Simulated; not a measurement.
Computed results, one entry a study.

**Quasiparticle gap of Ge3H (hydrogen-terminated (001) film, symmetric dihydride, 12 layers)**

The cell holds 16 atoms: 12 Ge and 4 H. Its edges and angles: a = 4.001 Å, b = 4.001 Å, c = 57.900 Å, α = 90.0°, β = 90.0°, γ = 90.0°. It derives from Ge. Vacuum lies along c.

```
method               : G0W0 on HSE06, plane waves, PAW; PAW set soft_1 (and 1 further level or step)
program              : unnamed code
settings of one run  : cutoff 420 eV, 4×4×1 k-mesh, PAW set soft 1, empty bands 635, screening cutoff 45 eV, screening contour deformation, QP bands (v4, c4), strain 0, termination H
cost                 : 2 runs, 11 min in all on 1 × NVIDIA H100 80GB HBM3 (shared by 6 runs) with 3 threads of AMD EPYC 7R13 (Zen 3), shared host (the runs of this entry)
notes                : In doubt: masses and optical values from hybrid runs of this build are listed as unsure (in some of the runs), which bears on the screening that GW takes from such a start. Values taken over the cell’s volume include its vacuum. The program’s warnings: device shed and metallic iterate. The structure was relaxed with PBEsol (ions only). Limits: coarse mesh for a sheet; no spin-orbit coupling. Bands and cutoff are finite, so the gap is not at the basis limit. The miss can reach some tenths of an eV and take either sign; the mesh is an error of its own. In a film the band edges may be surface states, so its gap need not approach the bulk’s. [rest of the remark cut]
HSE06 gap            : 1.43 eV, indirect (only 6 meV under the direct gap)
G0W0 gap on the mesh : 1.39 eV, from k = Γ to k = Γ
GW settings          : 4×4×1 mesh, 635 empty bands, screening to 45 eV, PAW set soft_1 files
known limits         : not at the basis limit; coarse mesh for a sheet; no spin-orbit coupling
```

The correction moves the gap on the mesh from 1.46 eV to 1.39 eV (−0.06 eV). The two states that bound the G0W0 gap shift by +0.24 and +0.12 eV on the run's own scale; in a sheet such absolute shifts are far from their band limit. G0W0 reorders the edges: its gap runs from Γ to Γ, states that lie 1.52 eV apart in HSE06. Like for like they move by −0.13 eV; the correction varies over the zone, so a rigid shift is only rough here.

[Paths, hosts, dates, memory and timing lines, banners, echoed tables and standing remarks are left out of the program output.]

[Logs are printed without paths, hosts, clocks, repeated set-up lines and the standing remarks that a program may print on its own settings, such as how far it seeks lower states.]

[Runs of the session that timed out or met a known fault of the program may be left out.]

[Cells called generated may have been cut or substituted from an entry of the Crystallography Open Database or the Materials Project.]

[Hosts, paths, dates, database ids (printed as entryN), source tags and the programs' standing remarks are cut or masked in the printed files.]
